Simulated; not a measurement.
**The stack of 1T-SbSI under antimonene, upper layer turned by 180° under a gate**

Aim: charge, voltage and capacitance of the stack of 1T-SbSI under antimonene, upper layer turned by 180° in a field-effect set-up.

Program: an electronic-structure code. Level of theory: plane-wave DFT, PBE-D3(BJ), built-in PAW, in the first sound run; inputs show where later runs differ. Results are calculated unless marked as measured.

Report form: the programs' logs are mostly left out.

**1. Set-up**

The cell holds 5 atoms: 1 I, 3 Sb and 1 S. Its edges and angles: a = 4.129 Å, b = 4.129 Å, c = 46.022 Å, α = 90.0°, β = 90.0°, γ = 120.0°. Regions: layer 1: 1T-SbSI, 3 atoms (1 I, 1 Sb and 1 S); layer 2: antimonene, 2 atoms (2 Sb). Vacuum lies along c.

**2. Relaxing the slab**

The starting cell is a guess, so the in-plane lattice and the atoms are relaxed first, with the slab cut off from its images along the normal.

Input file input.yaml:

```yaml
crystal:
  lattice:
    - [4.1285, 0.0, 0.0]
    - [-2.06425, 3.5753858795, 0.0]
    - [0.0, 0.0, 46.0219264509]
  atoms:
    - { symbol: I, position: [0.6666666667, 0.3333333333, 0.4182788832] }
    - { symbol: Sb, position: [0.0, 0.0, 0.4573059955] }
    - { symbol: S, position: [0.3333333333, 0.6666666667, 0.4806823216] }
    - { symbol: Sb, position: [0.6666666667, 0.3333333333, 0.5458686411] }
    - { symbol: Sb, position: [0.0, 0.0, 0.5817211168] }
  periodic: [true, true, false]
kpoints:
  mp_grid: { grid: [12, 12, 1] }
hamiltonian:
  xc: pbe
  dispersion: d3bj
scf:
  occupations: { method: fermi_dirac, width: 0.05 }
  convergence: { dr2_threshold: 1.0e-09 }
relax:
  f_tol: 0.004
  max_steps: 90
  cell: {}
output:
  write_potential: true
  write_density: true
  volumetric_format: npy
```

Command:

```
> dft run input.yaml --threads 4 --pin off --max-ram 12288MiB --backend cpu --events-out ev --progress --plain --runs-dir out
```

Run time: 2.2 min. Hardware: 4 threads of Arm Neoverse V1, shared host; peak memory 1.3 GiB.

The steps of the relaxation:

```csv
step,energy less that of the first step (eV),largest force component (eV/Å),volume (Å³)
1,0.0000,1.7727,679.33
2,-0.3597,0.5819,681.45
3,-0.4297,0.2690,668.17
4,-0.4371,0.1014,667.98
5,-0.4393,0.0489,670.94
6,-0.4405,0.0277,676.10
7,-0.4406,0.0026,676.50
8*,-0.4405,0.0025,676.50
```

Relaxation steps marked * repeat the geometry before them on a plane-wave basis chosen anew for their cell, so energy and pressure can jump there.

Forces are held to the 6 operations that the run works with; a distortion that breaks them can't arise in this run.

```csv
cell as run,before,after,change
a (Å),4.129,4.120,-0.2 %
b (Å),4.129,4.120,-0.2 %
```

The atoms that moved most (Å, along periodic axes as changes of fractional coordinates times the final cell, across vacuum about the mean position):

```csv
atom,dx,dy,dz,length
S3,0.000,0.000,0.431,0.431
Sb5,0.000,0.000,-0.287,0.287
Sb4,0.000,0.000,-0.254,0.254
Sb2,0.000,0.000,0.203,0.203
I1,0.000,0.000,-0.094,0.094
```

Final coordinates:

```xyz
5
Lattice="4.1199 0.0000 0.0000 -2.0600 3.5679 0.0000 0.0000 0.0000 46.0219" Properties=species:S:1:pos:R:3
I     2.0600    1.1893   19.1565
Sb    0.0000    0.0000   21.2489
S     0.0000    2.3786   22.5533
Sb    2.0600    1.1893   24.8681
Sb    0.0000    0.0000   26.4851
```

This step gave:

```
energy at zero smearing : -27870.6581 eV
```

The lattice constant a goes from 4.129 to 4.120 Å.

**3. Gated layer, added electrons 0, start network**

The slab is cut off from its images along the normal. A charged sheet stands for each gate, the layer takes the opposite charge, and a barrier ahead of the sheet keeps electrons from leaking to it. The uncharged case sets the zero; a dense mesh is needed because few carriers fill a small part of the zone.

The cell differs from the one that the last finished run ended in (c 46.022 → 44.829 Å).

Input file input.yaml:

```yaml
crystal:
  lattice:
    - [4.1199089969, 0.0, 0.0]
    - [-2.0599544984, 3.5679458526, 0.0]
    - [0.0, 0.0, 44.8285777671]
  atoms:
    - { symbol: I, position: [0.6666666667, 0.3333333333, 0.4182599791] }
    - { symbol: Sb, position: [0.0, 0.0, 0.4649358068] }
    - { symbol: S, position: [0.3333333333, 0.6666666667, 0.4940329802] }
    - { symbol: Sb, position: [0.6666666667, 0.3333333333, 0.5456700816] }
    - { symbol: Sb, position: [0.0, 0.0, 0.5817400209] }
  periodic: [true, true, false]
  symmetry: { detect: true }
kpoints:
  mp_grid: { grid: [54, 54, 1] }
  band_path:
    path: [[0, 0, 0], [0.5, 0, 0], [0.33333333, 0.33333333, 0], [0, 0, 0]]
    npoints: 16
hamiltonian:
  xc: pbe
  dispersion: d3bj
scf:
  occupations: { method: fermi_dirac, width: 0.05 }
  convergence: { dr2_threshold: 1.0e-10 }
output:
  forces: true
  eigenvalues: true
  dos: { projected: true, e_range: [-3, 3], de: 0.01 }
  write_potential: true
  write_density: true
  volumetric_format: npy
  elf: true
external_charges:
  - { charge: 0, barrier: 10, axis: 3, height: 29.579, sigma: 0.25 }
```

It took 6.3 min on 4 threads; peak memory 4.5 GiB.

This step gave:

* energy at zero smearing: -27870.6506 eV
* gap along the path: 0.3492 eV
* smallest direct gap along the path: 0.3930 eV
* gap, the smaller of path and mesh: 0.3464 eV
* potential beyond the upper barrier and gate, less the barrier, from the Fermi level: 4.27 eV

Running mean over a fixed 2.5 Å (it still follows the layers) of the planar mean; beyond a gate it holds the 10 eV model barrier. Table of electron's electrostatic potential energy less the Fermi level by z:

z (Å), electron's electrostatic potential energy less the Fermi level (eV) and a bar from the least value:
```
        4        4.3 ###############
        5        4.3 ###############
        6        4.3 ###############
        7        4.3 ###############
        8        4.3 ###############
        9        4.3 ###############
       10        4.3 ###############
       11        4.3 ###############
       12        4.3 ###############
       13        4.3 ###############
       14        4.3 ###############
       15        4.3 ###############
       16        4.2 ###############
       17        2.9 #############
       18        0.4 #########
       19       -1.9 #####
       20       -3.8 ##
       21       -5.3 
       22       -4.1 ##
       23       -2.2 #####
       24       -2.6 ####
       25       -5.0 
       26       -3.9 ##
       27       -0.3 ########
       28        3.2 #############
       29        6.9 ###################
       30       10.9 #########################
       31       14.1 ##############################
       32       14.3 ##############################
       33       14.3 ##############################
       34       14.3 ##############################
       35       14.3 ##############################
       36       14.3 ##############################
       37       14.3 ##############################
       38       14.3 ##############################
       39       14.3 ##############################
       40       14.3 ##############################
       41       14.3 ##############################
```

The density of states has structure finer than the step of the table below, so its rows give means over 0.2 eV, whole bins alone (the curve runs from -3 to 2.13 eV). Peaks (eV: height): -2.97: 7.83, -2.88: 10.7, -2.55: 9.36, -2.46: 9.54, 1.15: 9.08, 1.35: 8.12, 1.75: 14.6.

Density of states against energy, zero at the Fermi level of the run, which the smearing sets inside the gap; means over each step:

```csv
energy (eV),density of states (states/eV a cell)
-2.8,4.69
-2.6,5.36
-2.4,6.00
-2.2,4.25
-2.0,4.42
-1.8,3.80
-1.6,2.77
-1.4,2.68
-1.2,2.67
-1.0,1.89
-0.8,1.93
-0.6,1.98
-0.4,0.385
-0.2,0.300
0.0,0
0.2,0.132
0.4,1.06
0.6,3.26
0.8,2.70
1.0,3.17
1.2,3.18
1.4,5.05
1.6,3.87
1.8,8.25
2.0,2.83
```

Projected DOS per atom over height of the atomic layer and energy from the Fermi level. Layers: I Sb S Sb Sb from below.

Ten even steps from '0' (0.00 states/eV) to '9' (3.02 states/eV), each cell a mean:
```
02121
29433
14111
15122
15111
14100
15101
01000
00000
00000
00000
00011
00033
00022
10133
10122
11212
21234
61222
71324
60222
70323
```
Columns: height of the atomic layer (Å) from 18.8 to 26.1 (not evenly spaced); rows upwards: energy from the Fermi level (eV) from -2.98 to 2.12.

Electronic bands along the path, in eV, zero at the Fermi level of the run, which the smearing sets inside the gap:

```csv
point,band 31,band 32,band 33,band 34,band 35,band 36,band 37,band 38
Γ,-2.12,-0.60,-0.60,-0.26,0.13,0.73,0.73,1.58
halfway,-2.35,-2.03,-1.45,-0.68,0.41,1.41,1.48,1.98
M,-2.63,-2.47,-2.00,-1.38,0.60,1.56,1.67,1.73
halfway,-2.88,-2.69,-1.92,-1.43,1.12,1.54,1.71,2.60
K,-2.92,-2.56,-1.95,-1.56,1.02,1.98,1.99,2.40
halfway,-2.49,-2.23,-1.53,-0.85,0.85,1.35,1.79,2.18
Γ,-2.12,-0.60,-0.60,-0.26,0.13,0.73,0.73,1.58
```

Electrostatic potential energy in the ca plane at fractional y = 0.333, with atoms of I and Sb within 0.2 Å of it. With pseudopotentials it is smooth inside the atoms' cores, unlike the true potential.

Values in eV, 6 rows by 16 columns, each cell a mean:
```
  0   0   0   0  -7 -18  -7  -4  -2  -2 -14 -18  -5  -2   0   0
  0   0   0  -1 -15  -6 -14  -2  -1  -3 -25 -28  -8  -1   0   0
  0   0   0  -1 -14 -12 -13  -2  -1  -3 -24 -27  -7  -1   0   0
  0   0   0   0  -4 -13  -5  -5  -3  -2  -9 -12  -5  -2   0   0
  0   0   0   0  -1  -2  -4  -9  -6  -2  -2  -3  -8  -4  -1   0
  0   0   0   0  -1  -2  -4  -8  -5  -2  -2  -4  -7  -4   0   0
```
Columns run along c (16.0 Å, from fractional 0.30 to 0.66 of the cell; values clipped at the 3rd and 97th percentile), rows up along a (4.1 Å). Atoms in or near the plane, at fractional coordinates: I at (0.42, 0.67), Sb at (0.55, 0.67).

Valence density in the ca plane at fractional y = 0.333, with atoms of I and Sb within 0.2 Å of it. It is the smooth field of the valence electrons, not physical close to the nuclei.

Values in e/Å³, 6 rows by 16 columns, each cell a mean:
```
 0  0  0  0  0  1  0  0  0  0  0  1  0  0  0  0
 0  0  0  0  1 10  1  0  0  0  4  7  0  0  0  0
 0  0  0  0  1  7  1  0  0  0  3  5  0  0  0  0
 0  0  0  0  0  1  0  0  0  0  0  0  0  0  0  0
 0  0  0  0  0  0  0  0  0  0  0  0  0  0  0  0
 0  0  0  0  0  0  0  0  0  0  0  0  0  0  0  0
```
Columns run along c (16.0 Å, from fractional 0.30 to 0.66 of the cell), rows up along a (4.1 Å). Atoms in or near the plane, at fractional coordinates: I at (0.42, 0.67), Sb at (0.55, 0.67).

ELF in the ca plane at fractional y = 0.333, with atoms of I and Sb within 0.2 Å of it. It is the smooth field of the valence electrons, not physical close to the nuclei.

Values, 6 rows by 16 columns, each cell a mean:
```
0.00 0.00 0.02 0.31 0.72 0.65 0.52 0.16 0.17 0.20 0.44 0.39 0.46 0.27 0.08 0.01
0.00 0.00 0.05 0.45 0.67 0.34 0.58 0.14 0.03 0.37 0.27 0.12 0.29 0.07 0.01 0.00
0.00 0.00 0.04 0.43 0.69 0.40 0.58 0.13 0.05 0.33 0.32 0.18 0.32 0.09 0.02 0.00
0.00 0.00 0.02 0.24 0.67 0.69 0.45 0.21 0.26 0.20 0.42 0.46 0.50 0.38 0.14 0.01
0.00 0.00 0.00 0.02 0.13 0.21 0.22 0.36 0.57 0.39 0.12 0.36 0.45 0.62 0.41 0.05
0.00 0.00 0.00 0.05 0.29 0.39 0.25 0.34 0.51 0.33 0.19 0.42 0.48 0.59 0.35 0.04
```
Columns run along c (16.0 Å, from fractional 0.30 to 0.66 of the cell), rows up along a (4.1 Å). Atoms in or near the plane, at fractional coordinates: I at (0.42, 0.67), Sb at (0.55, 0.67).

The gap, the smaller of path and mesh, is 0.346 eV.

**4. Gated layer, added electrons 3×10¹³ per cm², start atoms**

input.yaml, the sections that differ from step 3:

```yaml
total_charge: -0.044099
kpoints:
  mp_grid: { grid: [54, 54, 1] }
output:
  forces: true
  eigenvalues: true
  write_potential: true
  write_density: true
  volumetric_format: npy
external_charges:
  - { charge: 0, barrier: 10, axis: 3, height: 29.579, sigma: 0.25 }
  - { charge: 0.044099, axis: 3, height: 31.079, sigma: 0.5 }
# crystal, hamiltonian, scf: as in step 3
```

It took 5.9 min on 4 threads; peak memory 4.5 GiB; 24 min of CPU time.

Numbers from this step:

```yaml
energy_at_zero_smearing: -27870.7869 eV
potential_beyond_the_upper_barrier_and_gate_less_the_barrier_from_the_fermi_level: 1.989 eV
```

Against the uncharged case this takes +2.28 V.

**5. Gated layer, added electrons -3×10¹³ per cm², start atoms**

Changes to input.yaml since step 4:

```diff
@@ -13,3 +13,3 @@
   symmetry: { detect: true }
-total_charge: -0.044099
+total_charge: 0.044099
 kpoints:
@@ -30,2 +30,2 @@
   - { charge: 0, barrier: 10, axis: 3, height: 29.579, sigma: 0.25 }
-  - { charge: 0.044099, axis: 3, height: 31.079, sigma: 0.5 }
+  - { charge: -0.044099, axis: 3, height: 31.079, sigma: 0.5 }
```

It took 6.5 min on 4 threads; peak memory 4.5 GiB; 26 min of CPU time.

Against the uncharged case this takes -2.27 V.

**6. Gated layer, added electrons 8×10¹³ per cm², start atoms**

Changes to input.yaml since step 5:

```diff
@@ -13,3 +13,3 @@
   symmetry: { detect: true }
-total_charge: 0.044099
+total_charge: -0.117597
 kpoints:
@@ -30,2 +30,2 @@
   - { charge: 0, barrier: 10, axis: 3, height: 29.579, sigma: 0.25 }
-  - { charge: -0.044099, axis: 3, height: 31.079, sigma: 0.5 }
+  - { charge: 0.117597, axis: 3, height: 31.079, sigma: 0.5 }
```

The job ended after 5.4 min (4 threads; peak memory 4.5 GiB; 22 min of CPU time).

Against the uncharged case this takes +5.57 V.

**7. Gated layer, added electrons -8×10¹³ per cm², start atoms**

Changes to input.yaml since step 6:

```diff
@@ -13,3 +13,3 @@
   symmetry: { detect: true }
-total_charge: -0.117597
+total_charge: 0.117597
 kpoints:
@@ -30,2 +30,2 @@
   - { charge: 0, barrier: 10, axis: 3, height: 29.579, sigma: 0.25 }
-  - { charge: 0.117597, axis: 3, height: 31.079, sigma: 0.5 }
+  - { charge: -0.117597, axis: 3, height: 31.079, sigma: 0.5 }
```

The job ended after 6.3 min (4 threads; peak memory 4.6 GiB).

Against the uncharged case this takes -5.82 V.

**8. Gated layer, added electrons 15×10¹³ per cm²**

input.yaml, the sections that differ from step 7:

```yaml
total_charge: -0.220494
kpoints:
  mp_grid: { grid: [54, 54, 1] }
  band_path:
    path: [[0, 0, 0], [0.5, 0, 0], [0.33333333, 0.33333333, 0], [0, 0, 0]]
    npoints: 16
output:
  forces: true
  eigenvalues: true
  dos: { projected: true, e_range: [-3, 3], de: 0.01 }
  write_potential: true
  write_density: true
  volumetric_format: npy
  elf: true
external_charges:
  - { charge: 0, barrier: 10, axis: 3, height: 29.579, sigma: 0.25 }
  - { charge: 0.220494, axis: 3, height: 31.079, sigma: 0.5 }
# crystal, hamiltonian, scf: as in step 7
```

Elapsed: 6.5 min, on 4 threads; peak memory 4.5 GiB; 26 min of CPU time.

Running mean over a fixed 2.5 Å (it still follows the layers) of the planar mean; beyond a gate it holds the 10 eV model barrier. The electron's electrostatic potential energy less the Fermi level by z:

```csv
z (Å),electron's electrostatic potential energy less the Fermi level (eV)
4,4.05
5,4.05
6,4.05
7,4.05
8,4.05
9,4.05
10,4.05
11,4.05
12,4.05
13,4.05
14,4.05
15,4.04
16,3.96
17,2.66
18,0.137
19,-2.16
20,-4.06
21,-5.55
22,-4.43
23,-2.70
24,-3.24
25,-5.65
26,-4.54
27,-1.37
28,1.05
29,2.72
30,4.28
31,5.53
32,4.78
33,4.61
34,4.60
35,4.60
36,4.60
37,4.60
38,4.60
39,4.60
40,4.60
41,4.60
```

Against the uncharged case this takes +9.67 V.

**9. Gated layer, added electrons -15×10¹³ per cm²**

Changes to input.yaml since step 8:

```diff
@@ -13,3 +13,3 @@
   symmetry: { detect: true }
-total_charge: -0.220494
+total_charge: 0.220494
 kpoints:
@@ -35,2 +35,2 @@
   - { charge: 0, barrier: 10, axis: 3, height: 29.579, sigma: 0.25 }
-  - { charge: 0.220494, axis: 3, height: 31.079, sigma: 0.5 }
+  - { charge: -0.220494, axis: 3, height: 31.079, sigma: 0.5 }
```

Elapsed: 7 min, on 4 threads; peak memory 4.5 GiB; 28 min of CPU time.

The density of states has structure finer than the step of the table below, so its rows give means over 0.1 eV, whole bins alone (the curve runs from -3 to 1.99 eV). Peaks (eV: height): -2.44: 11.9, -2.38: 7.30, -2.02: 8.56, -1.78: 6.77, -1.38: 9.40, -0.07: 7.65, 1.60: 8.02.

The density of states by energy, zero at the Fermi level; means over each step:

```csv
energy (eV),density of states (states/eV a cell)
-2.9,3.33
-2.8,3.62
-2.7,2.84
-2.6,3.96
-2.5,4.80
-2.4,6.43
-2.3,3.72
-2.2,3.98
-2.1,4.40
-2.0,6.76
-1.9,6.18
-1.8,4.97
-1.7,4.34
-1.6,0.910
-1.5,4.34
-1.4,6.44
-1.3,3.49
-1.2,1.83
-1.1,2.24
-1.0,2.42
-0.9,1.99
-0.8,3.14
-0.7,2.70
-0.6,2.17
-0.5,1.91
-0.4,1.75
-0.3,1.67
-0.2,1.77
-0.1,3.22
0.0,1.03
0.1,0.480
0.2,0.556
0.3,0.212
0.4,0
0.5,0
0.6,0
0.7,0
0.8,0.459
0.9,2.15
1.0,3.84
1.1,3.67
1.2,2.85
1.3,2.79
1.4,2.73
1.5,2.97
1.6,4.04
1.7,1.57
1.8,3.53
1.9,5.42
```

Against the uncharged case this takes -10.77 V.

**10. The series together**

This step: plane-wave DFT, PBE-D3(BJ), built-in PAW; charging by gates.

The potential behind each gate is read from every run and counted from the uncharged case.

Voltage on the gate against the layer's Fermi level, from the uncharged case. Gate voltage against added electrons:

```csv
added electrons (10¹³ per cm²),gate voltage (V)
-15.0,-10.8
-8.0,-5.82
-3.0,-2.27
0.0,0
3.0,2.28
8.0,5.57
15.0,9.67
```

Charge step over voltage step between neighbouring densities. The total capacitance by added electrons:

```csv
added electrons (10¹³ per cm²),total capacitance (µF/cm²)
-11.50,2.27
-5.50,2.25
-1.50,2.12
1.50,2.11
5.50,2.44
11.50,2.74
```

Work function of the face away from the gate. Work function of the far face against added electrons:

```csv
added electrons (1e13 /cm²),work function of the far face (eV)
-15.0,4.65
-8.0,4.64
-3.0,4.55
0.0,4.31
3.0,4.04
8.0,4.01
15.0,4.05
```

By hand: 10¹³ electrons per cm² are 0.001 e/Å², which by Gauss's law end a field of 0.181 V/Å. At 15×10¹³ holes per cm² the field towards a gate is 2.714 V/Å, which over the 5 Å from the outer atoms would drop 13.57 V; the run needs 10.77 V.

[end of part 1 of 2]

[Logs are printed without paths, hosts, clocks, repeated set-up lines and the standing remarks that a program may print on its own settings, such as how far it seeks lower states.]

[Hosts, paths, dates, database ids (printed as entryN), source tags and the programs' standing remarks are cut or masked in the printed files.]

[Maps of the electrostatic potential energy from the program leave out the sawtooth potential of an applied field or a dipole correction, so their vacuum need not be flat; planar profiles and work functions include it.]

[The density of states shown here was stored with 400 of the rows of the run's finer table, so its peaks can read low, often by over a quarter, or be missed, and its means over a window can be off by a tenth or more.]
